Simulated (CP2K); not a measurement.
Consider N-methylpyrrole at its PBE geometry (Å).

```xyz
13

C     1.8661    0.0214    0.2382
N     0.4183    0.0115    0.1128
C    -0.3643   -1.1226    0.0427
C    -1.6713   -0.7320   -0.1972
C    -1.6780    0.6889   -0.2856
C    -0.3753    1.1196   -0.0935
H     2.1885    0.9488    0.7266
H     2.3566   -0.0519   -0.7441
H     2.1879   -0.8258    0.8564
H     0.0753   -2.1052    0.1758
H    -2.5238   -1.3965   -0.2886
H    -2.5364    1.3293   -0.4574
H     0.0564    2.1144   -0.0861
```

Method: CP2K XAS_TDP, all-electron GAPW, PBEh(45%), aug-cc-pVDZ, TDA, GW2X-corrected core level, no relativity.

Question: Predict the bright core excitations at the N K edge.

Leading lines: N2 402.60 eV. The leading line of an atom is its first one with 35 % of the strongest within 2.5 eV of its lowest line over the strength cut. Core ionisation energies at this level: N2 406.11 eV.

The first six lines of each atom with a strength over 0.0015:

```
              atom  energy (eV)  states  strength, one atom  above the computed threshold
N2 (bonded to 3 C)       402.60       1              0.0336                              
                         405.04       1              0.0109                              
                         405.61       1              0.0015                              
                         405.73       1              0.0043                              
                         405.96       1              0.0019                              
                         406.56       1              0.0022                           yes
```

Lines are vertical, at one geometry, with no vibrational structure. GW2X ionisation energies and lines can be off by 1 to 2 eV either way, and a good line position may hide errors that cancel. These values hold no scalar relativity, about 0.2 eV for N 1s. Rydberg lines, and the discretised continuum above threshold, depend on the basis and the box.

Run time: 25 s on 2 threads of Arm Neoverse V2, shared host (CP2K, core-level spectrum, PBEh(45%), all-electron, C5H7N, 13 atoms, basis aug-cc-pVDZ).

[Banner, clock and machine lines of the logs are left out without a mark of their own.]

[Logs are printed without paths, hosts, clocks, repeated set-up lines and the standing remarks that a program may print on its own settings, such as how far it seeks lower states.]

[Hosts, paths, dates, database ids (printed as entryN), source tags and the programs' standing remarks are cut or masked in the printed files.]
